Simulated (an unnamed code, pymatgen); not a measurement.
# MoPS, a series: strain component xy (engineering shear)

Space group Immm (no. 71), a = 3.3268 Å, b = 4.6596 Å, c = 11.7443 Å.

| site | atom | x | y | z |
| --- | --- | --- | --- | --- |
| 4j | Mo | 1/2 | 0 | 0.6216 |
| 4i | S | 1/2 | 1/2 | 0.7143 |
| 4h | P | 1/2 | 0.7608 | 0 |

The structure is made up (other elements in a known structure type) and was relaxed with DFT (r2SCAN) in that symmetry; it need not be stable.

Simulated with pymatgen: kinematic powder X-ray diffraction, neutral independent atoms without anomalous dispersion, Lorentz-polarisation factor of an unpolarised beam without monochromator; no thermal factor.

Radiation: Cu Kα (mean) X-rays, λ = 1.54184 Å; lines of intensity 0.5 or more. The frame has x along a, y in the ab plane and z along c*. The series: strain component xy (engineering shear), fractional coordinates held.

Lines within 0.002° are merged and each list is scaled to its strongest, cut at its first lines and, in the strained lists, at 1. Unstrained pattern:

```tsv
2θ (°)	d (Å)	I	hkl
15.088	5.8721	0.8	002
20.506	4.3311	100.0	011
27.874	3.2008	27.7	101
29.808	2.9973	22.2	013
30.445	2.9361	10.4	004
33.086	2.7075	35.8	110
35.409	2.5350	88.9	103
36.546	2.4587	15.5	112
38.647	2.3298	26.1	020
41.708	2.1656	12.3	022
43.130	2.0974	43.0	015
45.576	1.9904	84.7	114
47.378	1.9188	17.0	105
48.318	1.8836	61.2	121
49.975	1.8250	27.7	024
53.412	1.7154	11.7	123
55.222	1.6634	22.2	200
58.468	1.5785	11.2	017
59.534	1.5528	10.7	211
60.089	1.5398	6.6	031
61.916	1.4987	3.0	026
62.731	1.4811	0.8	125
```

Strain -0.005: cell a = 3.3268 Å, b = 4.6596 Å, c = 11.7443 Å, α = 90.00°, β = 90.00°, γ = 90.29°; space group C2/m.

```
2θ (°)      I     hkl
20.506  100.0     011
27.874   27.7     101
29.808   22.2     013
30.445   10.4     004
33.006   18.0  1 -1 0
33.167   17.8     110
35.409   88.9     103
36.472    7.8  1 -1 2
36.620    7.7     112
38.647   26.1     020
41.709   12.3     022
43.130   43.0     015
45.514   42.5  1 -1 4
45.637   42.2     114
47.378   17.0     105
48.201   30.8  1 -2 1
48.436   30.4     121
49.975   27.7     024
53.303    5.9  1 -2 3
53.522    5.8     123
55.223   22.2     200
58.468   11.2     017
59.432    5.4  2 -1 1
59.636    5.3     211
60.089    6.6     031
61.916    3.0     026
```

Strain -0.02: cell a = 3.3269 Å, b = 4.6598 Å, c = 11.7443 Å, α = 90.00°, β = 90.00°, γ = 91.15°; space group C2/m.

```csv
2θ (°),I,hkl
20.509,100.0,011
27.878,27.7,101
29.810,22.2,013
30.445,10.4,004
32.768,18.4,1 -1 0
33.412,17.5,110
35.412,88.9,103
36.254,8.0,1 -1 2
36.845,7.6,112
38.653,26.1,020
41.714,12.3,022
43.131,43.0,015
45.333,43.0,1 -1 4
45.825,41.6,114
47.381,17.0,105
47.853,31.6,1 -2 1
48.795,29.7,121
49.979,27.7,024
52.980,6.0,1 -2 3
53.856,5.7,123
55.231,22.2,200
58.469,11.2,017
59.135,5.5,2 -1 1
59.950,5.2,211
60.098,6.6,031
61.920,3.0,026
```

At strain -0.02, 011 at 20.506° hardly moves; 103 at 35.409° hardly moves; 114 at 45.576° splits into 45.333° (1 -1 4) and 45.825° (114); 121 at 48.318° splits into 47.853° (1 -2 1) and 48.795° (121). The symmetry falls from Immm to C2/m. A line shifts by Δ(2θ) = −2 tan θ Δd/d, more at high angle for equal Δd/d.

**Question.** Another member of the series gives these lines. What strain (same component and sign)?

```csv
2θ (°),I
20.507,100.0
27.875,27.7
29.809,22.2
30.445,10.4
32.926,18.1
33.248,17.7
35.410,88.9
36.399,7.8
36.694,7.7
38.648,26.1
41.710,12.3
43.130,43.0
45.453,42.7
45.699,42.0
47.379,17.0
48.084,31.1
48.555,30.1
49.976,27.7
```

The line 121 stands at 48.436° for -0.005 and 48.795° for -0.02. Here it is at 48.555°, which interpolates to -0.0100. Strain -0.01; cell a = 3.3268 Å, b = 4.6596 Å, c = 11.7443 Å, α = 90.00°, β = 90.00°, γ = 90.57°.

Wall times in the study that this comes from, which may hold more runs than are used here (MoPS), all on 4 threads of Arm Neoverse V1, shared host:

| program | run | level | atoms | k-mesh | cutoff | runs | wall time |
| --- | --- | --- | --- | --- | --- | --- | --- |
| pymatgen | X-ray powder pattern | – | – | – | – | 4 | 1.4 s each |
| unnamed code | cell relaxation | r2SCAN | 6 | 9×9×9 | 500 eV | 1 | 2 min |

[Logs are printed without paths, hosts, clocks, repeated set-up lines and the standing remarks that a program may print on its own settings, such as how far it seeks lower states.]

[A formula made up here can match a known compound.]
